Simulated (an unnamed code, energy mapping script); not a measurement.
# CrTe in the zinc-blende structure: J from the energies of magnetic orders

Aim: the exchange couplings of CrTe in the zinc-blende structure from the energies of a few collinear orders, and the ordering temperature that they give.

Program: the unnamed code. Level of theory: PBE with U = 3.5 eV on Cr d, ortho-atomic projectors; plane waves, U on orthogonalised atomic orbitals unless named otherwise, collinear spin, no spin–orbit coupling. Results are calculated unless marked as measured.

### 1. The starting structure

Symmetry: F-43m, No. 216, cubic system. The conventional cell has a = 6.374 Å, b = 6.374 Å, c = 6.374 Å, α = 90.00°, β = 90.00°, γ = 90.00°. Cr has 4 Te at 2.76 Å nearest. Nearest to Te lie 4 Cr at 2.76 Å. zincblende prototype, lattice guessed from radii. Farther neighbours and most contacts between anions are not listed.

This cell was built for the study (zincblende prototype, lattice guessed from radii), not taken from an experiment; the compound need not form in this structure.

The cell was relaxed beforehand in the unnamed code under PBE with U = 3.5 eV on Cr d, ortho-atomic projectors, from parallel moments.

A Hubbard U penalises fractional filling of the shell. It raises the cost of virtual hops to the neighbours, so couplings that rest on such hops usually weaken.

### 2. Which atoms carry moments

One run in the crystal's own cell, under PBE with U = 3.15 eV on Cr d, ortho-atomic projectors, shows which elements keep a moment. Transition or f elements with 0.3 μB or more enter the spin model; moments induced on other atoms do not.

input.yaml reads:

```yaml
crystal:
  lattice:
    - [0.0, 3.18706341, 3.18706341]
    - [3.18706341, 0.0, 3.18706341]
    - [3.18706341, 3.18706341, 0.0]
  atoms:
    - { symbol: Cr, position: [0.0, 0.0, 0.0], spin: 3.0 }
    - { symbol: Te, position: [0.25, 0.25, 0.25] }
magnetization:
  spin_polarized: true
kpoints:
  mp_grid: { grid: [7, 7, 7] }
hamiltonian:
  xc: pbe
  hubbard:
    sites: [{ species: Cr, l: d, u_eff: 3.15 }]
    projectors: ortho-atomic
scf:
  occupations: { method: fermi_dirac, width: 0.05 }
output:
  eigenvalues: true
```

Launch:

```sh
> dft run input.yaml --threads 4 --pin off --max-ram 8192MiB --backend cpu --events-out ev --progress --plain --runs-dir out
```

Numbers of over 12 decimals in the logs are rounded to 6 here.

What it wrote:

```text
Engine: dft, x86_64-unknown-linux-gnu
Pseudopotentials: kind: paw
Pseudopotential: Cr, paw, valence charge 14, recommended cutoff 420 eV (normal), Cr.paw
Pseudopotential: Te, paw, valence charge 16, recommended cutoff 420 eV (normal), Te.paw
Functional definition: PBE
  parameter kappa = 0.804
  parameter beta = 0.066725
  exchange = pbe_x(kappa = kappa, mu = beta*pi^2/3)
  correlation = pbe_c(beta = beta)
Crystal: 2 atoms, lattice volume = 64.744 Å³
Basis set: ecut = 420 eV, 1243 PW (Γ)
Bands: 21, of which v1, the nominal top of the filled ones, is band 15 counted from 1 (14 counted from 0)
Symmetry: 24 space group operations
Space group: F-43m (ITA 216), of the structure as read, at distance tolerance 4.0e-5 Å
Magnetic group: BNS 216.74 (UNI 1576), of the structure as read, at distance tolerance 4.0e-5 Å
k-points: 20 of 343 (time reversal used)
Non-local potential: Cr, projectors of the file, l = 0: 3, l = 1: 2, l = 2: 3, l = 3: 1
Non-local potential: Te, projectors of the file, l = 0: 2, l = 1: 2, l = 2: 2, l = 3: 2
PAW form: soft (Blöchl's): semilocal exchange-correlation on the pseudo side does not see the compensation charge
PAW one-centre angular grid: Cr, 590 points (default); XC on 64 Gauss nodes
PAW one-centre angular grid: Te, 590 points (default); XC on 64 Gauss nodes
Initial density: superposition of atomic densities (chi_scale 0.1, normalization cell)
Starting moments: Σ|m| = 3 μB on 1 of 2 sites
Initial wavefunctions: pseudopotential atomic-orbital guess
Functional: x = pbe(κ = 0.804, μ = 0.219515), c = pbe(β = 0.066725)
SCF iter   1: F=—  HF=-10355.929610 eV  |F-HF|=—  |Δ(HF+E_count)|=         —  Δρ=4.32e-2 (↑2.40e-2 ↓4.32e-2)  dr2=2.94e0  dr2_m=2.37e-1  M=4.000 μB ∫|m|=4.191 μB  β_m=1.00  ethr=3.10e-3  ⟨swp⟩=5.9  Hψ=4058  notcnv=0
preconditioner: auto → Kerker (q_TF=auto, 2.400 Å⁻¹)  [metal: Δε(μ)=0.081 eV  Ē_g=7.853 eV  σ=0.050 eV  W_gap=0.38  n_scr=14 (ndim 8)  ℏωp=16.0 eV  f_vac=0.056  D(μ)=1.71/eV (n_scr^D=14)]
spin=Collinear: Kerker preconditioning applied to the charge; magnetization (m = ρ↑ − ρ↓) channel mixes plain (no charge-response kernel on spin).
SCF iter   2: F=—  HF=-10356.021772 eV  |F-HF|=—  |Δ(HF+E_count)|=   9.22e-2  Δρ=2.06e-2 (↑9.35e-3 ↓2.06e-2)  dr2=4.63e-1  dr2_m=8.48e-2  M=4.000 μB ∫|m|=4.536 μB  β_m=1.00  ethr=3.10e-3  ⟨swp⟩=2.6  Hψ=1715  notcnv=0  defer=38
SCF iter   3: F=—  HF=-10356.062639 eV  |F-HF|=—  |Δ(HF+E_count)|=   4.09e-2  Δρ=1.03e-2 (↑1.03e-2 ↓7.58e-3)  dr2=8.10e-2  dr2_m=2.48e-2  M=4.000 μB ∫|m|=4.703 μB  β_m=1.00  ethr=1.54e-3  ⟨swp⟩=2.0  Hψ=1155  notcnv=0  defer=40
[...]
SCF iter  14: F=—  HF=-10356.313794 eV  |F-HF|=—  |Δ(HF+E_count)|=   4.88e-4  Δρ=3.90e-5 (↑2.95e-5 ↓3.90e-5)  dr2=9.84e-7  dr2_m=1.93e-7  M=4.000 μB ∫|m|=4.835 μB  β_m=0.71  ethr=2.09e-8  ⟨swp⟩=2.5  Hψ=1433  notcnv=0  defer=40
SCF iter  15: F=—  HF=-10356.313795 eV  |F-HF|=—  |Δ(HF+E_count)|=   7.81e-7  Δρ=2.90e-5 (↑2.90e-5 ↓1.12e-5)  dr2=7.41e-7  dr2_m=1.86e-7  M=4.000 μB ∫|m|=4.836 μB  β_m=0.69  ethr=3.28e-9  ⟨swp⟩=2.0  Hψ=1379  notcnv=0  defer=40
SCF iter  16: F=—  HF=-10356.313795 eV  |F-HF|=—  |Δ(HF+E_count)|=   3.67e-9  Δρ=1.39e-5 (↑1.39e-5 ↓5.97e-6)  dr2=1.31e-7  dr2_m=2.07e-8  M=4.000 μB ∫|m|=4.836 μB  β_m=0.79  ethr=2.47e-9  ⟨swp⟩=2.1  Hψ=1179  notcnv=0  defer=40
SCF iter  17: F=-10356.313795 eV  HF=-10356.313795 eV  |F-HF|=1.10e-8  |Δ(HF+E_count)|=   2.56e-8  Δρ=5.73e-6 (↑5.73e-6 ↓2.54e-6)  dr2=2.94e-8  dr2_m=2.75e-9  M=4.000 μB ∫|m|=4.836 μB  ethr=3.33e-10  ⟨swp⟩=5.1  Hψ=2339  notcnv=0
SCF 1 converged in 17 iterations: F = -10356.313795 eV  dr2 = 2.94e-8
[...]
the search or the solves at the SCF's close seem to have found levels that the self-consistency loop had missed (the run counts 1). By its estimate they hold under 1e-12 electrons; where the run keeps them, the occupations were computed again with them
SCF converged after 17 iterations
Magnetization: 4.0000 μB (17.0000 up, 13.0000 down)
Absolute magnetization: 4.8395 μB (∫|ρ↑−ρ↓|, with the PAW one-centre terms)
Spin contamination: 0.3370 ħ² per cell (⟨S²⟩ above its minimum at these occupations)
Per-site moments (μB) at R_I (Å): [(3.919138, 1.138532), (-0.295140, 1.138532)]
Free energy (F): -10356.313795 eV
Harris-Foulkes:  -10356.313795 eV  (|F-HF|=1.10e-8)
Internal energy: -10356.302488 eV  (E = F + TS)
E sigma→0 (E₀):  -10356.308142 eV
Entropy (-TS):   -0.011307 eV (-5.653 meV/atom)
Fermi energy:    6.493577 eV
--- Per-component energies (eV) ---
  E_band       = -597.623445
  E_kinetic    = 521.557889
  E_local      = -3585.577665  (includes V_loc(G=0)·N_el)
  E_nonlocal   = -222.700220
  E_hartree    = 1801.415316
  E_xc         = -260.656654
  E_vxc        = -277.767162  (∫ρ·V_xc dr)
  E_hubbard    = 0.888780  (on-site DFT+U / exact-exchange correction)
  E_vhub       = -5.858067  (the Hubbard potential's part of the band-sum identity)
  E_paw        = -5864.615675  (= ΣΔE_a)
  E_vpaw       = -630.113721  (= ΣTr[D̂ρ^β])
  E_aug_tail   = 0.000180  (compensation charges beyond the density's cutoff)
  E_ewald      = -2746.614440
  E_smearing   = -0.011307  (= −TS)
  E_closure    = 0.000000  (closes the sum)
  Σ components = -10356.313795   (vs F -10356.313795, Δ=0.00e0)
--- Band table (eV; the first three rows and the last of 40) ---
  k-point 0 ↑: bands = [... 11 lower, 3.3670, 3.3670, 4.3687, 4.3687, 8.2235, 8.2235, 8.2235, 8.5272, ... 2 higher]
  k-point 1 ↑: bands = [... 11 lower, 3.4040, 3.4040, 4.3648, 4.3648, 7.0440, 7.9859, 7.9859, 9.4043, ... 2 higher]
  k-point 2 ↑: bands = [... 11 lower, 3.4660, 3.4660, 4.4017, 4.4017, 5.7975, 7.5109, 7.5109, 9.7544, ... 2 higher]
  k-point 19 ↓: bands = [... 11 lower, 3.8722, 4.6503, 9.5564, 10.3248, 10.7148, 11.0458, 11.3861, 12.8163, ... 2 higher]
Occupation matrices written to <dir>
```

Wall time 5.3 s (4 threads of Intel Xeon at 2.70GHz, shared host); peak memory 0.43 GiB.

Spin moment in the sphere by atom:

```csv
atom,spin moment in the sphere (μB)
Cr1,3.92
Te2,-0.30
```

The run ends ferromagnetic; Cr carries the moments.

### 3. Seed run in the crystal's own cell

A corrected shell can settle in several orbital fillings. One parallel run, with an occupation width a fifth wider than the orders use, therefore is to supply the occupation matrices. All orders start from them.

input.yaml, the sections that differ from step 2:

```yaml
kpoints:
  mp_grid: { grid: [10, 10, 10] }
hamiltonian:
  xc: pbe
  hubbard:
    sites: [{ species: Cr, l: d, u_eff: 3.5 }]
    projectors: ortho-atomic
scf:
  occupations: { method: fermi_dirac, width: 0.06 }
# crystal, magnetization, output: as in step 2
```

What it wrote:

```text
[...]
Crystal: 2 atoms, lattice volume = 64.744 Å³
Basis set: ecut = 420 eV, 1243 PW (Γ)
Bands: 21, of which v1, the nominal top of the filled ones, is band 15 counted from 1 (14 counted from 0)
Symmetry: 24 space group operations
[...]
k-points: 47 of 1000 (time reversal used)
[...]
Starting moments: Σ|m| = 3 μB on 1 of 2 sites
[...]
SCF iter   1: F=—  HF=-10355.762053 eV  |F-HF|=—  |Δ(HF+E_count)|=         —  Δρ=4.34e-2 (↑2.32e-2 ↓4.34e-2)  dr2=2.85e0  dr2_m=2.48e-1  M=4.000 μB ∫|m|=4.209 μB  β_m=1.00  ethr=3.10e-3  ⟨swp⟩=5.9  Hψ=9517  notcnv=0
[...]
SCF iter  17: F=-10356.220968 eV  HF=-10356.220968 eV  |F-HF|=5.44e-9  |Δ(HF+E_count)|=   5.75e-8  Δρ=3.26e-6 (↑2.50e-6 ↓3.26e-6)  dr2=1.58e-8  dr2_m=1.63e-9  M=4.000 μB ∫|m|=4.875 μB  ethr=3.12e-10  ⟨swp⟩=1.1  Hψ=4745  notcnv=0
SCF 1 converged in 17 iterations: F = -10356.220968 eV  dr2 = 1.58e-8
[...]
SCF converged after 17 iterations
an eigenvalue changed by more than its tolerance at an iteration that met the thresholds in force, so the SCF went on 1 time: the last check found none over its tolerance
Magnetization: 4.0000 μB (17.0000 up, 13.0000 down)
Absolute magnetization: 4.8788 μB (∫|ρ↑−ρ↓|, with the PAW one-centre terms)
[...]
Per-site moments (μB) at R_I (Å): [(3.938644, 1.138532), (-0.308155, 1.138532)]
Free energy (F): -10356.220968 eV
[...]
Internal energy: -10356.208778 eV  (E = F + TS)
E sigma→0 (E₀):  -10356.214873 eV
Entropy (-TS):   -0.012191 eV (-6.095 meV/atom)
Fermi energy:    6.457579 eV
[...]
--- Band table (eV; the first three rows and the last of 94) ---
  k-point 0 ↑: bands = [... 11 lower, 3.2795, 3.2795, 4.2302, 4.2302, 8.1965, 8.1965, 8.1965, 8.5280, ... 2 higher]
  k-point 1 ↑: bands = [... 11 lower, 3.2991, 3.2991, 4.2271, 4.2271, 7.4180, 8.0724, 8.0724, 9.1586, ... 2 higher]
  k-point 2 ↑: bands = [... 11 lower, 3.3438, 3.3438, 4.2330, 4.2330, 6.4671, 7.7744, 7.7744, 9.6262, ... 2 higher]
  k-point 46 ↓: bands = [... 11 lower, 4.0366, 4.4870, 9.6210, 10.4739, 11.0309, 11.0956, 11.5699, 12.9443, ... 2 higher]
Occupation matrices written to <dir>
```

It took 8.5 s on 4 threads; peak memory 0.52 GiB; 29 s of CPU time.

This step gave:

- final state: ferromagnetic
- electrons in the corrected shells: 4.853 e
- largest moment: 3.939 μB

### 4. Run 1 (parallel; cell A, 4 atoms)

The parallel order is the zero of energy for this cell and mesh.

input.yaml reads:

```yaml
crystal:
  lattice:
    - [0.0, -3.18706341, -3.18706341]
    - [-3.18706341, 0.0, -3.18706341]
    - [3.18706341, 3.18706341, -6.37412682]
  atoms:
    - { symbol: Cr, position: [0.5, 0.5, 0.5], spin: 3.0 }
    - { symbol: Cr, position: [0.0, 0.0, 0.0], spin: 3.0 }
    - { symbol: Te, position: [0.125, 0.125, 0.625] }
    - { symbol: Te, position: [0.625, 0.625, 0.125] }
magnetization:
  spin_polarized: true
kpoints:
  mp_grid: { grid: [9, 9, 9] }
hamiltonian:
  xc: pbe
  hubbard:
    sites:
      - { species: Cr, l: d, u_eff: 3.5 }
      - { site: 0, l: d, u_eff: 3.5, starting_ns: [{ spin: up, occupation_matrix: cr1_major }, { spin: down, occupation_matrix: cr1_minor }] }
      - { site: 1, l: d, u_eff: 3.5, starting_ns: [{ spin: up, occupation_matrix: cr1_major }, { spin: down, occupation_matrix: cr1_minor }] }
    projectors: ortho-atomic
    occupation_matrices:
      cr1_major:
        matrix:
          - [0.974, 0.0, 0.0, 0.0, 0.0]
          - [0.0, 0.895, 0.0, 0.0, 0.0]
          - [0.0, 0.0, 0.895, 0.0, 0.0]
          - [0.0, 0.0, 0.0, 0.974, 0.0]
          - [0.0, 0.0, 0.0, 0.0, 0.895]
      cr1_minor:
        matrix:
          - [0.023, 0.0, 0.0, 0.0, 0.0]
          - [0.0, 0.058, 0.0, 0.0, 0.0]
          - [0.0, 0.0, 0.058, 0.0, 0.0]
          - [0.0, 0.0, 0.0, 0.023, 0.0]
          - [0.0, 0.0, 0.0, 0.0, 0.058]
scf:
  occupations: { method: fermi_dirac, width: 0.05 }
output:
  eigenvalues: true
  write_density: true
  write_potential: true
  elf: true
  volumetric_format: npy
```

What it wrote:

```text
[...]
Crystal: 4 atoms, lattice volume = 129.489 Å³
Basis set: ecut = 420 eV, 2503 PW (Γ)
Bands: 40, of which v1, the nominal top of the filled ones, is band 30 counted from 1 (29 counted from 0)
Symmetry: 12 space group operations
[...]
k-points: 85 of 729 (time reversal used)
[...]
Starting moments: Σ|m| = 6 μB on 2 of 4 sites
[...]
SCF iter   1: F=—  HF=-20712.005607 eV  |F-HF|=—  |Δ(HF+E_count)|=         —  Δρ=4.45e-2 (↑2.07e-2 ↓4.45e-2)  dr2=5.02e0  dr2_m=6.00e-1  M=8.000 μB ∫|m|=8.585 μB  β_m=1.00  ethr=3.10e-3  ⟨swp⟩=6.5  Hψ=26797  notcnv=0
[...]
SCF iter  15: F=-20712.437764 eV  HF=-20712.437764 eV  |F-HF|=9.78e-8  |Δ(HF+E_count)|=   3.10e-7  Δρ=6.78e-6 (↑3.46e-6 ↓6.78e-6)  dr2=7.01e-8  dr2_m=1.32e-8  M=8.000 μB ∫|m|=9.750 μB  ethr=1.67e-10  ⟨swp⟩=4.9  Hψ=22259  notcnv=0
SCF 1 converged in 15 iterations: F = -20712.437764 eV  dr2 = 7.01e-8
[...]
SCF converged after 15 iterations
Magnetization: 8.0000 μB (34.0000 up, 26.0000 down)
Absolute magnetization: 9.7580 μB (∫|ρ↑−ρ↓|, with the PAW one-centre terms)
[...]
Per-site moments (μB) at R_I (Å): [(3.938387, 1.138532), (3.938387, 1.138532), (-0.307982, 1.138532), (-0.307982, 1.138532)]
Free energy (F): -20712.437764 eV
[...]
Internal energy: -20712.421310 eV  (E = F + TS)
E sigma→0 (E₀):  -20712.429537 eV
Entropy (-TS):   -0.016455 eV (-4.114 meV/atom)
Fermi energy:    6.471620 eV
[...]
--- Specified on-site occupations, and those of the state reported ---
  electrons in the specified blocks: 9.7060 specified, 9.7055 found
  site 1 (l=d) ↑: largest change of an orbital's occupation 0.0010; electrons 4.6330 specified, 4.6332 found; spectral distance 0.0020
[...]
site 0 (l=d) ↓: largest change of an orbital's occupation 0.0002; electrons 0.2200 specified, 0.2196 found; spectral distance 0.0003
[...]
--- Band table (eV; the first three rows and the last of 170) ---
  k-point 0 ↑: bands = [... 26 lower, 4.2272, 4.2272, 4.3804, 4.3804, 4.8207, 7.0600, 7.0600, 8.1957, ... 6 higher]
  k-point 1 ↑: bands = [... 26 lower, 4.2260, 4.2260, 4.3682, 4.3682, 4.8871, 7.0932, 7.0932, 7.8291, ... 6 higher]
  k-point 2 ↑: bands = [... 26 lower, 4.2239, 4.2239, 4.3363, 4.3363, 5.0812, 7.1880, 7.1880, 7.3115, ... 6 higher]
  k-point 84 ↓: bands = [... 26 lower, 9.8078, 9.8351, 10.4935, 10.5181, 10.7837, 10.8184, 11.3278, 11.3517, ... 6 higher]
Occupation matrices written to <dir>
```

Run time: 56 s. Hardware: 4 threads; peak memory 0.99 GiB; 3.3 min of CPU time.

Spin moment in the sphere by atom:

```csv
atom,spin moment in the sphere (μB)
Cr1,3.94
Cr2,3.94
Te3,-0.31
Te4,-0.31
```

The run ends ferromagnetic.

Spin density in the ac plane at fractional y = 0.000, with atoms of Cr within 0.2 Å of it.

Ten even steps from '0' (-0.1 e/Å³) to '9' (5.2 e/Å³), each cell a mean:
```
74100000000014
22100000000001
00000000000000
00000000000000
00000000000000
00000000000000
00000000000000
00000000000000
00000000000000
00000000000000
00000000000000
00000000000000
00000000000000
00000000000000
00000000000000
00000000000000
00000000000000
00000000000000
00000000000000
00000000000000
00000000000000
10000000000011
42000000000024
95100000000027
```
Columns run along a (4.5 Å), rows up along c (7.8 Å). Atoms in or near the plane, at fractional coordinates: Cr at (0.00, 0.00).

ELF in the ac plane at fractional y = 0.000, with atoms of Cr within 0.2 Å of it. It is the smooth field of the valence electrons, not physical close to the nuclei.

Ten even steps from '0' (0.02) to '9' (0.93), each cell a mean:
```
98511344431158
66411222221125
22111110011111
33332100000123
66665310000246
66666531000356
54445652001466
43124564101366
53113565200366
54223566310256
65545566310136
66666665310024
45666654210012
12444432100000
00111110000000
00000000000000
00000000000000
00011111000000
11123333211111
11234554321111
11245666531111
52135666641245
86224666641268
98412566541279
```
Columns run along a (4.5 Å), rows up along c (7.8 Å). Atoms in or near the plane, at fractional coordinates: Cr at (0.00, 0.00).

[end of part 1 of 3]

[Logs and program files are shortened in this print: banners, set-up blocks, solver, clock and traceback lines can be left out without a mark of their own.]

[Logs are printed without paths, hosts, clocks, repeated set-up lines and the standing remarks that a program may print on its own settings, such as how far it seeks lower states.]

[Hosts, paths, dates, database ids (printed as entryN), source tags and the programs' standing remarks are cut or masked in the printed files.]

[Where a cell is said to come from a database of computed structures, the database is the Materials Project.]
